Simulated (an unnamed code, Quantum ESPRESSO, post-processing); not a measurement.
# Charging Mo2NO2 MXene, 1 layer, part 4 of 5

Aim: potential against charge for Mo2NO2 MXene, 1 layer facing a metal electrode, and the capacitance that follows.

Quantum ESPRESSO 7.5; plane-wave DFT, PBE, GBRV ultrasoft pseudopotentials; geometry by the unnamed code with PAW datasets.

So far. Step 6 (Ground state: charge 0.0113 e): The electrode's potential over the Fermi level goes from 6.135 to 7.725 eV, the far face's from 6.139 to 6.141 eV. Step 7 (SCF with pw.x: charge 0.0227 e): The electrode's potential over the Fermi level goes from 7.725 to 9.335 eV, the far face's from 6.141 to 6.142 eV.

### 8. Ground state: charge 0.0453 e

File q5.in:

```
&control
  prefix = 'q5'
  outdir = './out'
  pseudo_dir = './pseudo'
  calculation = 'scf'
  tprnfor = .true.
/
&system
  ibrav = 0
  nat = 5
  ntyp = 3
  ecutwfc = 40
  ecutrho = 200
  occupations = 'smearing'
  smearing = 'fd'
  degauss = 0.004
  assume_isolated = 'esm'
  esm_bc = 'bc3'
  tot_charge = 0.0453
/
&electrons
  conv_thr = 1e-08
  mixing_beta = 0.4
  electron_maxstep = 120
  mixing_mode = 'local-TF'
  startingpot = 'file'
/
ATOMIC_SPECIES
  O   15.9990  o_pbe_v1.2.uspp.F.UPF
  Mo  95.9500  mo_pbe_v1.uspp.F.UPF
  N   14.0070  n_pbe_v1.2.uspp.F.UPF
CELL_PARAMETERS angstrom
  3.15926221520527 -0.00000000000000 0.00000000000000
  -1.57963110760264 2.73600133558406 -0.00000000000000
  0.00000000000000 -0.00000000000000 20.59231901070000
ATOMIC_POSITIONS crystal
  O   0.333333333333 0.666666666667 -0.052353023429
  Mo  0.666666666667 0.333333333333 -0.002139528040
  N   -0.000000000000 -0.000000000000 0.048561788801
  Mo  0.333333333333 0.666666666667 0.099263108972
  O   0.666666666667 0.333333333333 0.149476615918
K_POINTS automatic
  30 30 1 0 0 0
```

Started as:

```sh
cp -r out/q4.save out/q5.save
OMP_NUM_THREADS=1 mpirun -n 4 pw.x -nk 4 -in q5.in > q5.out
```

The log of the run:

```text
[banner, memory and clock lines left out]
Program PWSCF v.7.5 starts
[...]
Message from routine setup:
[...]
number of electrons       =        44.95
     number of Kohn-Sham states=           27
     kinetic-energy cutoff     =      40.0000  Ry
     charge density cutoff     =     200.0000  Ry
[...]
number of k points=    91  Fermi-Dirac smearing, width (Ry)=  0.0040
[...]
Dense  grid:    57577 G-vectors     FFT dimensions: (  27,  27, 180)
[...]
The initial density is read from file :
[...]
negative rho (up, down):  4.681E-03 0.000E+00
     Starting wfcs are   38 randomized atomic wfcs
[...]
negative rho (up, down):  4.535E-03 0.000E+00
[...]
estimated scf accuracy    <       0.28612406 Ry
[...]
negative rho (up, down):  4.384E-03 0.000E+00
[...]
estimated scf accuracy    <       0.01163274 Ry
[...]
negative rho (up, down):  4.313E-03 0.000E+00
[...]
estimated scf accuracy    <       0.01079036 Ry
[...]
negative rho (up, down):  4.300E-03 0.000E+00
[...]
estimated scf accuracy    <       0.00168761 Ry
[...]
negative rho (up, down):  4.184E-03 0.000E+00
[...]
estimated scf accuracy    <       0.00068918 Ry
[...]
negative rho (up, down):  3.929E-03 0.000E+00
[...]
estimated scf accuracy    <       0.00021638 Ry
[...]
negative rho (up, down):  3.920E-03 0.000E+00
[...]
estimated scf accuracy    <       0.00027756 Ry
[...]
negative rho (up, down):  3.912E-03 0.000E+00
[...]
estimated scf accuracy    <       0.00010107 Ry
[...]
negative rho (up, down):  3.875E-03 0.000E+00
[...]
estimated scf accuracy    <       0.00018201 Ry
[...]
negative rho (up, down):  3.984E-03 0.000E+00
[...]
estimated scf accuracy    <       0.00005259 Ry
[...]
negative rho (up, down):  4.068E-03 0.000E+00
[...]
estimated scf accuracy    <       0.00002158 Ry
[...]
negative rho (up, down):  4.065E-03 0.000E+00
[...]
estimated scf accuracy    <       0.00002767 Ry
[...]
negative rho (up, down):  4.241E-03 0.000E+00
[...]
estimated scf accuracy    <       0.00001777 Ry
[...]
negative rho (up, down):  4.252E-03 0.000E+00
[...]
estimated scf accuracy    <       0.00001241 Ry
[...]
negative rho (up, down):  4.341E-03 0.000E+00
[...]
estimated scf accuracy    <       0.00001264 Ry
[...]
negative rho (up, down):  4.489E-03 0.000E+00
[...]
estimated scf accuracy    <       0.00000244 Ry
[...]
negative rho (up, down):  4.453E-03 0.000E+00
[...]
estimated scf accuracy    <       0.00000291 Ry
[...]
negative rho (up, down):  4.514E-03 0.000E+00
[...]
estimated scf accuracy    <       0.00000092 Ry
[...]
negative rho (up, down):  4.662E-03 0.000E+00
[...]
estimated scf accuracy    <       0.00000121 Ry
[...]
negative rho (up, down):  4.699E-03 0.000E+00
[...]
estimated scf accuracy    <       0.00000027 Ry
[...]
negative rho (up, down):  4.720E-03 0.000E+00
[...]
estimated scf accuracy    <       0.00000010 Ry
[...]
negative rho (up, down):  4.723E-03 0.000E+00
[...]
estimated scf accuracy    <       0.00000014 Ry
[...]
negative rho (up, down):  4.728E-03 0.000E+00
[...]
estimated scf accuracy    <       0.00000002 Ry
[...]
negative rho (up, down):  4.728E-03 0.000E+00
[...]
the Fermi energy is   -12.5349 ev
!    total energy              =    -363.48300410 Ry
     estimated scf accuracy    <          7.6E-09 Ry
     smearing contrib. (-TS)   =      -0.00199964 Ry
     internal energy E=F+TS    =    -363.48100446 Ry
[...]
one-electron contribution =  -26441.28987358 Ry
     hartree contribution      =   13200.92123793 Ry
     xc contribution           =     -58.65051558 Ry
     ewald contribution        =   12935.53814677 Ry
     convergence has been achieved in  24 iterations
     negative rho (up, down):  4.728E-03 0.000E+00
[...]
Total force =     0.015865     Total SCF correction =     0.000555
[...]
```

Read from the output:

| Quantity | Value |
| --- | --- |
| Fermi energy | -12.53 eV |
| vacuum line at the lower end of the cell, over the Fermi level | 6.150 eV |
| slope of the potential above | 0.9495 eV/Å |
| vacuum line at the upper end of the cell, over the Fermi level | 12.54 eV |

The electrode's potential over the Fermi level goes from 9.335 to 12.536 eV, the far face's from 6.142 to 6.150 eV.

Gauss's law asks for a slope of 180.95 q/A = 0.948 eV/Å in the gap; the run gives 0.950.

Each curve counts from the Fermi level of its own run.

The runs together. Table of potential energy by z:

```csv
z (Å),potential at -0.0227 e (eV),potential at -0.0113 e (eV),potential at 0 e (eV),potential at 0.0113 e (eV),potential at 0.0227 e (eV),potential at 0.0453 e (eV)
-10,6.13,6.13,6.14,6.14,6.14,6.15
-9,6.13,6.13,6.14,6.14,6.14,6.15
-8,6.13,6.13,6.14,6.14,6.14,6.15
-7,6.13,6.13,6.14,6.14,6.14,6.15
-6,6.13,6.13,6.14,6.14,6.14,6.15
-5,6.13,6.13,6.14,6.14,6.14,6.15
-4,6.13,6.13,6.14,6.14,6.14,6.15
-3,6.10,6.11,6.11,6.11,6.12,6.12
-2,5.23,5.24,5.24,5.24,5.25,5.25
-1,-9.54,-9.54,-9.54,-9.53,-9.53,-9.52
0,-28.8,-28.8,-28.8,-28.8,-28.8,-28.8
1,-13.7,-13.7,-13.7,-13.7,-13.7,-13.7
2,-28.6,-28.6,-28.6,-28.6,-28.6,-28.6
3,-9.54,-9.51,-9.48,-9.46,-9.43,-9.37
4,5.01,5.14,5.27,5.40,5.53,5.81
5,5.43,5.77,6.11,6.45,6.80,7.50
6,4.99,5.56,6.13,6.71,7.29,8.46
7,4.51,5.33,6.13,6.95,7.77,9.41
8,4.04,5.09,6.13,7.18,8.24,10.4
9,3.56,4.85,6.13,7.42,8.72,11.3
10,3.09,4.62,6.13,7.66,9.19,12.3
```

### 9. Potential against charge, and the capacitance

This step gave:

* mean capacitance (straight-line fit): 1.315 μF/cm²
* effective gap ε₀/C: 6.735 Å

The electrode's potential less the Fermi level by charge of the slab:

```csv
charge of the slab (1e13 e/cm²),electrode's potential less the Fermi level (eV)
-2.63,2.95
-1.31,4.55
0.00,6.13
1.31,7.73
2.63,9.33
5.24,12.5
```

Differential capacitance against charge of the slab:

```csv
charge of the slab (1e13 e/cm²),differential capacitance (μF/cm²)
-1.97,1.32
-0.65,1.32
0.65,1.32
1.97,1.31
3.93,1.31
```

### 10. Ground state: between two electrodes with a field of -0.004 Ry/bohr

bc2 puts electrodes at both ends of the cell; esm_efield times the cell length sets the bias between them, and the slab stays neutral.

File bc2.in:

```
&control
  prefix = 'bc2'
  outdir = './out'
  pseudo_dir = './pseudo'
  calculation = 'scf'
  tprnfor = .true.
/
&system
  ibrav = 0
  nat = 5
  ntyp = 3
  ecutwfc = 40
  ecutrho = 200
  occupations = 'smearing'
  smearing = 'fd'
  degauss = 0.004
  assume_isolated = 'esm'
  esm_bc = 'bc2'
  esm_efield = -0.004
/
&electrons
  conv_thr = 1e-07
  mixing_beta = 0.4
  electron_maxstep = 120
  mixing_mode = 'local-TF'
/
ATOMIC_SPECIES
  O   15.9990  o_pbe_v1.2.uspp.F.UPF
  Mo  95.9500  mo_pbe_v1.uspp.F.UPF
  N   14.0070  n_pbe_v1.2.uspp.F.UPF
CELL_PARAMETERS angstrom
  3.15926221520527 -0.00000000000000 0.00000000000000
  -1.57963110760264 2.73600133558406 -0.00000000000000
  0.00000000000000 -0.00000000000000 20.59231901070000
ATOMIC_POSITIONS crystal
  O   0.333333333333 0.666666666667 -0.100914819674
  Mo  0.666666666667 0.333333333333 -0.050701324284
  N   -0.000000000000 -0.000000000000 -0.000000007443
  Mo  0.333333333333 0.666666666667 0.050701312727
  O   0.666666666667 0.333333333333 0.100914819674
K_POINTS automatic
  30 30 1 0 0 0
```

Started as:

```sh
OMP_NUM_THREADS=1 mpirun -n 4 pw.x -nk 4 -in bc2.in > bc2.out
```

The log of the run:

```text
[banner, memory and clock lines left out]
Program PWSCF v.7.5 starts
[citation notice left out]

[...]
Message from routine setup:
[...]
bravais-lattice index     =            0
     lattice parameter (alat)  =       5.9701  a.u.
     unit-cell volume          =    1201.1682 (a.u.)^3
     number of atoms/cell      =            5
     number of atomic types    =            3
     number of electrons       =        45.00
     number of Kohn-Sham states=           28
     kinetic-energy cutoff     =      40.0000  Ry
     charge density cutoff     =     200.0000  Ry
     scf convergence threshold =      1.0E-07
     mixing beta               =       0.4000
     number of iterations used =            8  local-TF  mixing
     Exchange-correlation= SLA  PW   PBE  PBE
                           (   1   4   3   4   0   0   0)

     Effective Screening Medium Method
     Boundary Conditions: Metal-Slab-Metal
     total charge in unit cell        =   0.0000
     field strength                   =  -0.0040 Ry/a.u.
     grid points for fit at edges     =        4

[...]
PseudoPot. # 1 for O  read from file:
     ./pseudo/o_pbe_v1.2.uspp.F.UPF
     Pseudo is Ultrasoft + core correction, Zval =  6.0
     Generated by new atomic code, or converted to UPF format
     Using radial grid of  737 points,  5 beta functions with:
                l(1) =   0
                l(2) =   0
                l(3) =   1
                l(4) =   1
                l(5) =   2
     Q(r) pseudized with  8 coefficients,  rinner =    0.900   0.900   0.900
                                                       0.900   0.900

     PseudoPot. # 2 for Mo read from file:
     ./pseudo/mo_pbe_v1.uspp.F.UPF
     Pseudo is Ultrasoft + core correction, Zval = 14.0
     Generated by new atomic code, or converted to UPF format
     Using radial grid of  889 points,  6 beta functions with:
                l(1) =   0
                l(2) =   0
                l(3) =   1
                l(4) =   1
                l(5) =   2
                l(6) =   2
     Q(r) pseudized with  6 coefficients,  rinner =    1.000   1.000   1.000
                                                       1.000   1.000

     PseudoPot. # 3 for N  read from file:
     ./pseudo/n_pbe_v1.2.uspp.F.UPF
     Pseudo is Ultrasoft + core correction, Zval =  5.0
     Generated by new atomic code, or converted to UPF format
     Using radial grid of  729 points,  4 beta functions with:
                l(1) =   0
                l(2) =   0
                l(3) =   1
                l(4) =   1
     Q(r) pseudized with  8 coefficients,  rinner =    0.900   0.900   0.900

     atomic species   valence    mass     pseudopotential
     O                 6.00    15.99900     O ( 1.00)
     Mo               14.00    95.95000     Mo( 1.00)
     N                 5.00    14.00700     N ( 1.00)

      6 Sym. Ops. (no inversion) found

[...]
number of k points=    91  Fermi-Dirac smearing, width (Ry)=  0.0040
[...]
Dense  grid:    57577 G-vectors     FFT dimensions: (  27,  27, 180)

     Smooth grid:    40825 G-vectors     FFT dimensions: (  25,  25, 160)

     Check: negative core charge=   -0.000001

     Initial potential from superposition of free atoms

     starting charge      44.9979, renormalised to      45.0000

     negative rho (up, down):  3.893E-03 0.000E+00
     Starting wfcs are   38 randomized atomic wfcs

     Self-consistent Calculation

     iteration #  1     ecut=    40.00 Ry     beta= 0.40
     Davidson diagonalization with overlap
     ethr =  1.00E-02,  avg # of iterations =  2.0

     negative rho (up, down):  2.755E-03 0.000E+00

     total energy              =    -363.30226042 Ry
     estimated scf accuracy    <       1.44816434 Ry

     iteration #  2     ecut=    40.00 Ry     beta= 0.40
[...]
negative rho (up, down):  1.504E-03 0.000E+00

[...]
total energy              =    -363.20510631 Ry
     estimated scf accuracy    <       0.45849076 Ry

     iteration #  3     ecut=    40.00 Ry     beta= 0.40
[...]
negative rho (up, down):  1.480E-03 0.000E+00

[...]
total energy              =    -363.50459870 Ry
     estimated scf accuracy    <       0.31506456 Ry

     iteration #  4     ecut=    40.00 Ry     beta= 0.40
[...]
negative rho (up, down):  1.156E-03 0.000E+00

[...]
total energy              =    -363.50923841 Ry
     estimated scf accuracy    <       0.09338003 Ry

     iteration #  5     ecut=    40.00 Ry     beta= 0.40
[...]
negative rho (up, down):  5.287E-04 0.000E+00

[...]
total energy              =    -363.50456535 Ry
     estimated scf accuracy    <       0.03961506 Ry

     iteration #  6     ecut=    40.00 Ry     beta= 0.40
[...]
negative rho (up, down):  3.623E-04 0.000E+00

[...]
total energy              =    -363.51413345 Ry
     estimated scf accuracy    <       0.01191645 Ry

[...]
iteration # 21     ecut=    40.00 Ry     beta= 0.40
[...]
negative rho (up, down):  4.638E-03 0.000E+00

[...]
total energy              =    -363.51541450 Ry
     estimated scf accuracy    <       0.00000052 Ry

     iteration # 22     ecut=    40.00 Ry     beta= 0.40
[...]
negative rho (up, down):  4.636E-03 0.000E+00

[...]
total energy              =    -363.51539730 Ry
     estimated scf accuracy    <       0.00000017 Ry

     iteration # 23     ecut=    40.00 Ry     beta= 0.40
[...]
negative rho (up, down):  4.631E-03 0.000E+00

[...]
total energy              =    -363.51539761 Ry
     estimated scf accuracy    <       0.00000010 Ry

     iteration # 24     ecut=    40.00 Ry     beta= 0.40
[...]
negative rho (up, down):  4.632E-03 0.000E+00

[...]
End of self-consistent calculation

          k = 0.0000 0.0000 0.0000 (  5071 PWs)   bands (ev):

   -69.4955 -69.3420 -43.9092 -43.4214 -43.4214 -43.2715 -43.2715 -43.1843
   -26.3488 -25.9193 -23.2611 -15.2575 -15.0799 -15.0799 -12.4091 -12.4091
   -11.7109 -10.1679 -10.1679 -10.1208  -9.6422  -9.6422  -7.4850  -6.4334
    -6.4334  -5.5639  -4.6234  -4.6234

          k = 0.0000 0.0385 0.0000 (  5069 PWs)   bands (ev):

   -69.4946 -69.3419 -43.9077 -43.4302 -43.4237 -43.2757 -43.2715 -43.1816
   -26.3363 -25.9154 -23.2732 -15.2437 -15.0664 -15.0651 -12.4421 -12.4004
   -11.6905 -10.3423 -10.2989 -10.0945  -9.5050  -9.5023  -7.5251  -6.4253
    -6.3876  -5.5600  -4.6458  -4.6212

[...]
the Fermi energy is    -7.1929 ev

!    total energy              =    -363.51540929 Ry
     estimated scf accuracy    <       0.00000004 Ry
     smearing contrib. (-TS)   =      -0.00206391 Ry
     internal energy E=F+TS    =    -363.51334537 Ry

     The total energy is F=E-TS. E is the sum of the following terms:
     one-electron contribution =  -13541.42992383 Ry
     hartree contribution      =    6759.77461398 Ry
     xc contribution           =     -58.68714305 Ry
     ewald contribution        =    6476.82910753 Ry

     convergence has been achieved in  24 iterations

     negative rho (up, down):  4.632E-03 0.000E+00

     Forces acting on atoms (cartesian axes, Ry/au):

     atom    1 type  1   force =     0.00000000   -0.00000000   -0.00141443
     atom    2 type  2   force =     0.00000000    0.00000000    0.00208234
     atom    3 type  3   force =     0.00000000    0.00000000   -0.00039892
     atom    4 type  2   force =     0.00000000    0.00000000    0.00128414
     atom    5 type  1   force =     0.00000000    0.00000000   -0.00152519

     Total force =     0.003236     Total SCF correction =     0.000991
     SCF correction compared to forces is large: reduce conv_thr to get better values

[...]
```

Numbers from this step:

| Property | Result |
| --- | --- |
| Fermi energy | -7.193 eV |
| slope of the potential below | 0.1370 eV/Å |
| vacuum line at the lower end of the cell, over the Fermi level | 5.075 eV |
| slope of the potential above | 0.1370 eV/Å |
| vacuum line at the upper end of the cell, over the Fermi level | 7.193 eV |

Electrostatic potential energy of an electron; zero at the Fermi level. The potential energy, planar mean by z:

z (Å), potential energy, planar mean (eV) and a bar from the least value:
```
      -10        5.1 ############################
       -9        5.3 ############################
       -8        5.4 #############################
       -7        5.5 #############################
       -6        5.7 #############################
       -5        5.8 #############################
       -4        5.9 #############################
       -3        5.2 ############################
       -2       -9.5 ################
       -1      -28.6 
        0      -13.7 ############
        1      -28.6 
        2       -9.5 ################
        3        5.3 ############################
        4        6.3 #############################
        5        6.5 #############################
        6        6.6 ##############################
        7        6.7 ##############################
        8        6.9 ##############################
        9        7.0 ##############################
       10        7.2 ##############################
```

The set field of -0.103 V/Å over 20.6 Å is a bias of 2.12 V; the two ends of the cell differ by 2.12 eV. The slope in the vacuum is 0.137 eV/Å in size, more than the set field, because the slab carries little of the drop.

(Continued in part 5 of 5.)

[Logs are printed without paths, hosts, clocks, repeated set-up lines and the standing remarks that a program may print on its own settings, such as how far it seeks lower states.]

[Hosts, paths, dates, database ids (printed as entryN), source tags and the programs' standing remarks are cut or masked in the printed files.]

[Maps of the electrostatic potential energy from the unnamed code leave out the sawtooth potential of an applied field or a dipole correction, so their vacuum need not be flat; planar profiles and work functions include it.]
